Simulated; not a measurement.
# WSeS monolayer, Janus: optical mode 6 A1 to A' against strain, fitted and tested on a withheld row

System: WSeS monolayer, Janus, 1 W, 1 S and 1 Se in the cell. From the study “WSeS monolayer, Janus under uniaxial strain along a, the zigzag direction, with the width clamped”.

Method: DFT PBEsol, scalar-relativistic, plane waves, PAW; PAW set soft_1. Settings shared by all rows: cutoff 420 eV. The width is clamped, so the contraction across the strain that a free sheet shows is left out. These are harmonic frequencies at zero temperature: anharmonic shifts, linewidths and thermal expansion are left out. Spin-orbit coupling is left out, which can matter for the heavy elements here. The starting cell was built on a prototype and not taken from a measurement. The PAW files were made for PBE; the program adapts parts of them to the functional of the run, but their partial waves stay those of PBE, an approximation that was not tested in this session. Only the zone centre was solved, so an instability at another wavevector cannot show here.

Optical modes are counted from below at rest and tracked from member to member by their patterns, and modes that stay within 0.3 cm⁻¹ of each other stand once; the cell is clamped and the atoms are relaxed.

Results; the value marked ? is withheld:

```
strain (%)  optical mode 6 A1 to A' (cm⁻¹)
        -3                          424.87
        -2                          422.90
        -1                          420.92
         0                          418.90
         1                          416.92
         2                          414.94
         3                               ?
         4                          411.02
         5                          409.10
```

What optical mode 6 A1 to A' should the row at strain = 3 % hold? Fit a suitable law to the other rows.

**Law.** A mode that keeps its pattern shifts smoothly with strain, linearly at first; a cubic holds the slope and its change. In symbols, ω = c0 + c1 x + c2 x² + c3 x³, x in %, with optical mode 6 A1 to A' in cm⁻¹.

**Fit.** Least squares on 8 rows gives c0 = 418.914, c1 = -1.9953, c2 = 5.4779e-4 and c3 = 0.0012008.

```
strain (%)  computed      fit  computed − fit
        -3    424.87  424.872          -0.002
        -2    422.90  422.897           0.003
        -1    420.92  420.909           0.011
         0    418.90  418.914          -0.014
         1    416.92  416.920           0.000
         2    414.94  414.935           0.005
         4    411.02  411.018           0.002
         5    409.10  409.101          -0.001
```

At zero strain the mode shifts by -2 cm⁻¹, or -0.476 %, for each percent of strain.

**Prediction.** At strain = 3 % the law predicts 412.965 cm⁻¹. The computed value is 412.97 cm⁻¹, within one unit of its last digit of the prediction. The row lies between fitted rows, so this is an interpolation. The miss is of the size of the rounding of the printed values.

Measured cost of this study's runs, whether or not they are used above (PBEsol, WSeS, 3 atoms, cutoff 420 eV), all on 4 threads of Arm Neoverse V1, shared host:

| run | k-mesh | runs | wall time |
| --- | --- | --- | --- |
| cell relaxation | 9×9×1 | 1 | 19 s |
| cell relaxation | 12×12×1 | 2 | 11 to 15 s each |
| DFPT phonons | 12×12×1 | 9 | 67 to 97 s each |
| relaxation of atoms | 12×12×1 | 8 | 40 to 49 s each |

[Logs are printed without paths, hosts, clocks, repeated set-up lines and the standing remarks that a program may print on its own settings, such as how far it seeks lower states.]

[Hosts, paths, dates, database ids (printed as entryN), source tags and the programs' standing remarks are cut or masked in the printed files.]
